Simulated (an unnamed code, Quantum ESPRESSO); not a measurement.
# Work function of Mo(100), 5 layers, one monolayer of Ga on top sites, part 4 of 6

How much energy does it take to lift an electron out of Mo(100), 5 layers, one monolayer of Ga on top sites, and how far do the settings matter?

Quantum ESPRESSO 7.5; plane-wave DFT, PBE, GBRV ultrasoft pseudopotentials; geometry and cross-check by the unnamed code with PAW datasets.

So far. Step 8 (Ground state: open boundaries by the effective …): The upper level is 4.281 eV against 4.281 eV from the periodic run.

### Step 9. Self-consistent run: RPBE, GBRV ultrasoft

The geometry stays; functional or pseudopotentials change.

Level of this step: plane-wave DFT, RPBE, GBRV ultrasoft pseudopotentials made under PBE (Quantum ESPRESSO 7.5). input_dft overrides the functional of the files.

gbrv-rpbe.in

```
&control
  prefix = 'gbrv-rpbe'
  outdir = './out'
  pseudo_dir = './pseudo'
  calculation = 'scf'
  tprnfor = .true.
/
&system
  ibrav = 0
  nat = 6
  ntyp = 2
  ecutwfc = 40
  ecutrho = 200
  input_dft = 'rpbe'
  occupations = 'smearing'
  smearing = 'mv'
  degauss = 0.02
  assume_isolated = 'esm'
  esm_bc = 'bc1'
/
&electrons
  conv_thr = 1e-07
  mixing_beta = 0.4
  electron_maxstep = 120
  mixing_mode = 'local-TF'
/
ATOMIC_SPECIES
  Mo  95.9500  mo_pbe_v1.uspp.F.UPF
  Ga  69.7230  ga_pbe_v1.4.uspp.F.UPF
CELL_PARAMETERS angstrom
  3.15000000000000 0.00000000000000 0.00000000000000
  0.00000000000000 3.15000000000000 0.00000000000000
  0.00000000000000 0.00000000000000 25.30000000000000
ATOMIC_POSITIONS crystal
  Mo  0.000000000000 0.000000000000 -0.174342322265
  Mo  0.500000000000 0.500000000000 -0.112089357865
  Mo  0.000000000000 0.000000000000 -0.049836393365
  Mo  0.500000000000 0.500000000000 0.013863642280
  Mo  -0.000000000000 0.000000000000 0.071079014521
  Ga  -0.000000000000 0.000000000000 0.174342322265
K_POINTS automatic
  8 8 1 0 0 0
```

On the command line:

```console
> OMP_NUM_THREADS=1 mpirun -n 4 pw.x -nk 4 -in gbrv-rpbe.in > gbrv-rpbe.out
```

Output:

```text
[banner, memory and clock lines left out]
Program PWSCF v.7.5 starts

          URL

     IMPORTANT: XC functional enforced from input :
     Exchange-correlation= RPBE
                           (   1   4  44   4   0   0   0)
     Any further DFT definition will be discarded
     Please, verify this is what you really want

     Message from routine setup:
     using ibrav=0 with symmetry is DISCOURAGED, use correct ibrav instead

     G-vector sticks info

     bravais-lattice index     =            0
     lattice parameter (alat)  =       5.9526  a.u.
     unit-cell volume          =    1694.0968 (a.u.)^3
     number of atoms/cell      =            6
     number of atomic types    =            2
     number of electrons       =        89.00
     number of Kohn-Sham states=           54
     kinetic-energy cutoff     =      40.0000  Ry
     charge density cutoff     =     200.0000  Ry
     scf convergence threshold =      1.0E-07
     mixing beta               =       0.4000
     number of iterations used =            8  local-TF  mixing
     Exchange-correlation= RPBE
                           (   1   4  44   4   0   0   0)

     Effective Screening Medium Method
     Boundary Conditions: Vacuum-Slab-Vacuum
     total charge in unit cell        =   0.0000
     grid points for fit at edges     =        4

     celldm(1)=   5.952637  celldm(2)=   0.000000  celldm(3)=   0.000000
     celldm(4)=   0.000000  celldm(5)=   0.000000  celldm(6)=   0.000000

     crystal axes: (cart. coord. in units of alat)
               a(1) = (   1.000000   0.000000   0.000000 )
               a(2) = (   0.000000   1.000000   0.000000 )
               a(3) = (   0.000000   0.000000   8.031746 )

     reciprocal axes: (cart. coord. in units 2 pi/alat)
               b(1) = (  1.000000  0.000000  0.000000 )
               b(2) = (  0.000000  1.000000  0.000000 )
               b(3) = (  0.000000  0.000000  0.124506 )

     PseudoPot. # 1 for Mo read from file:
     ./pseudo/mo_pbe_v1.uspp.F.UPF
     Pseudo is Ultrasoft + core correction, Zval = 14.0
     Generated by new atomic code, or converted to UPF format
     Using radial grid of  889 points,  6 beta functions with:
                l(1) =   0
                l(2) =   0
                l(3) =   1
                l(4) =   1
                l(5) =   2
                l(6) =   2
     Q(r) pseudized with  6 coefficients,  rinner =    1.000   1.000   1.000
                                                       1.000   1.000

     PseudoPot. # 2 for Ga read from file:
     ./pseudo/ga_pbe_v1.4.uspp.F.UPF
     Pseudo is Ultrasoft + core correction, Zval = 19.0
     Generated by new atomic code, or converted to UPF format
     Using radial grid of  871 points,  6 beta functions with:
                l(1) =   0
                l(2) =   0
                l(3) =   1
                l(4) =   1
[...]
Davidson diagonalization with overlap
     c_bands:  1 eigenvalues not converged
     c_bands:  1 eigenvalues not converged
     ethr =  2.84E-03,  avg # of iterations =  7.0

     negative rho (up, down):  2.679E-01 0.000E+00

     total energy              =   -1112.92511680 Ry
     estimated scf accuracy    <       7.96029715 Ry

     iteration #113     ecut=    40.00 Ry     beta= 0.40
     Davidson diagonalization with overlap
     ethr =  2.84E-03,  avg # of iterations =  1.1

     negative rho (up, down):  2.958E-01 0.000E+00

     total energy              =   -1112.97977289 Ry
     estimated scf accuracy    <       5.24709063 Ry

     iteration #114     ecut=    40.00 Ry     beta= 0.40
     Davidson diagonalization with overlap
     ethr =  2.84E-03,  avg # of iterations =  1.0

     negative rho (up, down):  3.053E-01 0.000E+00

     total energy              =   -1112.96560484 Ry
     estimated scf accuracy    <       7.10989303 Ry

     iteration #115     ecut=    40.00 Ry     beta= 0.40
     Davidson diagonalization with overlap
     ethr =  2.84E-03,  avg # of iterations =  1.0

     negative rho (up, down):  3.345E-01 0.000E+00

     total energy              =   -1112.95266434 Ry
     estimated scf accuracy    <       2.58656054 Ry

     iteration #116     ecut=    40.00 Ry     beta= 0.40
     Davidson diagonalization with overlap
     ethr =  2.84E-03,  avg # of iterations =  1.0

     negative rho (up, down):  4.410E-01 0.000E+00

     total energy              =   -1112.98956632 Ry
     estimated scf accuracy    <       1.95495188 Ry

     iteration #117     ecut=    40.00 Ry     beta= 0.40
     Davidson diagonalization with overlap
     ethr =  2.20E-03,  avg # of iterations =  1.0

     negative rho (up, down):  4.516E-01 0.000E+00

     total energy              =   -1112.81137494 Ry
     estimated scf accuracy    <       1.28972028 Ry

     iteration #118     ecut=    40.00 Ry     beta= 0.40
     Davidson diagonalization with overlap
     c_bands:  4 eigenvalues not converged
     ethr =  1.45E-03,  avg # of iterations =  4.1

     negative rho (up, down):  4.798E-01 0.000E+00

     total energy              =   -1112.99755970 Ry
     estimated scf accuracy    <       4.14805435 Ry

     iteration #119     ecut=    40.00 Ry     beta= 0.40
     Davidson diagonalization with overlap
     ethr =  1.45E-03,  avg # of iterations =  2.1

     negative rho (up, down):  4.073E-01 0.000E+00

     total energy              =   -1112.61294893 Ry
     estimated scf accuracy    <       2.71078670 Ry

     iteration #120     ecut=    40.00 Ry     beta= 0.40
     Davidson diagonalization with overlap
     ethr =  1.45E-03,  avg # of iterations =  1.0

     negative rho (up, down):  4.444E-01 0.000E+00

     total energy              =   -1112.79584444 Ry
     estimated scf accuracy    <       5.03145191 Ry

     End of self-consistent calculation

     convergence NOT achieved after 120 iterations: stopping

     XML data file, charge density

Note: The following floating-point exceptions are signalling: IEEE_DIVIDE_BY_ZERO IEEE_UNDERFLOW_FLAG
Note: The following floating-point exceptions are signalling: IEEE_DIVIDE_BY_ZERO IEEE_UNDERFLOW_FLAG
Note: The following floating-point exceptions are signalling: IEEE_DIVIDE_BY_ZERO IEEE_UNDERFLOW_FLAG
Note: The following floating-point exceptions are signalling: IEEE_DIVIDE_BY_ZERO IEEE_UNDERFLOW_FLAG
```

The run ended without convergence. The estimated SCF accuracy went from 4.78e+03 Ry in the first cycle kept to 1.29 Ry at best and 5.03 Ry in the last.

More iterations help only where the error still falls; otherwise the mixing, the start or the set-up has to change.

### Step 10. Self-consistent run: PBEsol, GBRV ultrasoft

Level of this step: plane-wave DFT, PBEsol, GBRV ultrasoft pseudopotentials (Quantum ESPRESSO 7.5).

gbrv-pbesol.in, as its differences from the input of step 9:

```diff
@@ -1,3 +1,3 @@
 &control
-  prefix = 'gbrv-rpbe'
+  prefix = 'gbrv-pbesol'
   outdir = './out'
@@ -13,3 +13,2 @@
   ecutrho = 200
-  input_dft = 'rpbe'
   occupations = 'smearing'
@@ -27,4 +26,4 @@
 ATOMIC_SPECIES
-  Mo  95.9500  mo_pbe_v1.uspp.F.UPF
-  Ga  69.7230  ga_pbe_v1.4.uspp.F.UPF
+  Mo  95.9500  mo_pbesol_v1.uspp.F.UPF
+  Ga  69.7230  ga_pbesol_v1.4.uspp.F.UPF
 CELL_PARAMETERS angstrom
```

On the command line:

```console
> OMP_NUM_THREADS=1 mpirun -n 4 pw.x -nk 4 -in gbrv-pbesol.in > gbrv-pbesol.out
```

Output:

```text
[banner, memory and clock lines left out]
Program PWSCF v.7.5 starts

          URL

     Message from routine setup:
     using ibrav=0 with symmetry is DISCOURAGED, use correct ibrav instead

     G-vector sticks info

     bravais-lattice index     =            0
     lattice parameter (alat)  =       5.9526  a.u.
     unit-cell volume          =    1694.0968 (a.u.)^3
     number of atoms/cell      =            6
     number of atomic types    =            2
     number of electrons       =        89.00
     number of Kohn-Sham states=           54
     kinetic-energy cutoff     =      40.0000  Ry
     charge density cutoff     =     200.0000  Ry
     scf convergence threshold =      1.0E-07
     mixing beta               =       0.4000
     number of iterations used =            8  local-TF  mixing
     Exchange-correlation= SLA  PW   PSX  PSC
                           (   1   4  10   8   0   0   0)

     Effective Screening Medium Method
     Boundary Conditions: Vacuum-Slab-Vacuum
     total charge in unit cell        =   0.0000
     grid points for fit at edges     =        4

     celldm(1)=   5.952637  celldm(2)=   0.000000  celldm(3)=   0.000000
     celldm(4)=   0.000000  celldm(5)=   0.000000  celldm(6)=   0.000000

     crystal axes: (cart. coord. in units of alat)
               a(1) = (   1.000000   0.000000   0.000000 )
               a(2) = (   0.000000   1.000000   0.000000 )
               a(3) = (   0.000000   0.000000   8.031746 )

     reciprocal axes: (cart. coord. in units 2 pi/alat)
               b(1) = (  1.000000  0.000000  0.000000 )
               b(2) = (  0.000000  1.000000  0.000000 )
               b(3) = (  0.000000  0.000000  0.124506 )

     PseudoPot. # 1 for Mo read from file:
     ./pseudo/mo_pbesol_v1.uspp.F.UPF
     Pseudo is Ultrasoft + core correction, Zval = 14.0
     Generated by new atomic code, or converted to UPF format
     Using radial grid of  889 points,  6 beta functions with:
                l(1) =   0
                l(2) =   0
                l(3) =   1
                l(4) =   1
                l(5) =   2
                l(6) =   2
     Q(r) pseudized with  6 coefficients,  rinner =    1.000   1.000   1.000
                                                       1.000   1.000

     PseudoPot. # 2 for Ga read from file:
     ./pseudo/ga_pbesol_v1.4.uspp.F.UPF
     Pseudo is Ultrasoft + core correction, Zval = 19.0
     Generated by new atomic code, or converted to UPF format
     Using radial grid of  871 points,  6 beta functions with:
                l(1) =   0
                l(2) =   0
                l(3) =   1
                l(4) =   1
                l(5) =   2
                l(6) =   2
     Q(r) pseudized with  8 coefficients,  rinner =    1.250   1.250   1.250
                                                       1.250   1.250

[...]
Davidson diagonalization with overlap
     c_bands:  1 eigenvalues not converged
     ethr =  7.15E-03,  avg # of iterations = 16.7

     negative rho (up, down):  3.196E-01 0.000E+00

     total energy              =   -1120.39817055 Ry
     estimated scf accuracy    <      76.20267558 Ry

     iteration #113     ecut=    40.00 Ry     beta= 0.40
     Davidson diagonalization with overlap
     ethr =  7.15E-03,  avg # of iterations =  1.7

     negative rho (up, down):  3.571E-01 0.000E+00

     total energy              =   -1118.96064299 Ry
     estimated scf accuracy    <     106.27285619 Ry

     iteration #114     ecut=    40.00 Ry     beta= 0.40
     Davidson diagonalization with overlap
     ethr =  7.15E-03,  avg # of iterations =  1.0

     negative rho (up, down):  4.887E-01 0.000E+00

     total energy              =   -1115.30175472 Ry
     estimated scf accuracy    <     139.23119502 Ry

     iteration #115     ecut=    40.00 Ry     beta= 0.40
     Davidson diagonalization with overlap
     ethr =  7.15E-03,  avg # of iterations =  1.0

     negative rho (up, down):  3.634E+00 0.000E+00

     total energy              =   -1107.67221000 Ry
     estimated scf accuracy    <     103.89344117 Ry

     iteration #116     ecut=    40.00 Ry     beta= 0.40
     Davidson diagonalization with overlap
     c_bands:  4 eigenvalues not converged
     c_bands:  4 eigenvalues not converged
     ethr =  7.15E-03,  avg # of iterations = 69.9

     negative rho (up, down):  2.155E+00 0.000E+00

     total energy              =    -900.72806222 Ry
     estimated scf accuracy    <   11139.14537180 Ry

     iteration #117     ecut=    40.00 Ry     beta= 0.40
     Davidson diagonalization with overlap
     ethr =  7.15E-03,  avg # of iterations = 40.5

     negative rho (up, down):  7.118E-01 0.000E+00

     total energy              =   -1105.23279648 Ry
     estimated scf accuracy    <     366.35394351 Ry

     iteration #118     ecut=    40.00 Ry     beta= 0.40
     Davidson diagonalization with overlap
     ethr =  7.15E-03,  avg # of iterations = 17.6

     negative rho (up, down):  4.321E-01 0.000E+00

     total energy              =   -1098.69520035 Ry
     estimated scf accuracy    <      94.63728573 Ry

     iteration #119     ecut=    40.00 Ry     beta= 0.40
     Davidson diagonalization with overlap
     ethr =  7.15E-03,  avg # of iterations = 13.7

     negative rho (up, down):  2.040E-01 0.000E+00

     total energy              =   -1116.06123317 Ry
     estimated scf accuracy    <      43.61729453 Ry

     iteration #120     ecut=    40.00 Ry     beta= 0.40
     Davidson diagonalization with overlap
     ethr =  7.15E-03,  avg # of iterations =  1.6

     negative rho (up, down):  1.344E-01 0.000E+00

     total energy              =   -1115.12972915 Ry
     estimated scf accuracy    <      55.47336338 Ry

     End of self-consistent calculation

     convergence NOT achieved after 120 iterations: stopping

     XML data file, charge density

Note: The following floating-point exceptions are signalling: IEEE_DIVIDE_BY_ZERO IEEE_UNDERFLOW_FLAG
Note: The following floating-point exceptions are signalling: IEEE_DIVIDE_BY_ZERO IEEE_UNDERFLOW_FLAG
Note: The following floating-point exceptions are signalling: IEEE_DIVIDE_BY_ZERO IEEE_UNDERFLOW_FLAG
Note: The following floating-point exceptions are signalling: IEEE_DIVIDE_BY_ZERO IEEE_UNDERFLOW_FLAG
```

Hardware: 4 MPI ranks.

The run ended without convergence. The estimated SCF accuracy went from 4.89e+03 Ry in the first cycle kept to 6.36 Ry at best and 55.5 Ry in the last.

More iterations help only where the error still falls; otherwise the mixing, the start or the set-up has to change.

[end of part 4 of 6]

[Logs are printed without paths, hosts, clocks, repeated set-up lines and the standing remarks that a program may print on its own settings, such as how far it seeks lower states.]

[Hosts, paths, dates, database ids (printed as entryN), source tags and the programs' standing remarks are cut or masked in the printed files.]

[Maps of the electrostatic potential energy from the unnamed code leave out the sawtooth potential of an applied field or a dipole correction, so their vacuum need not be flat; planar profiles and work functions include it.]
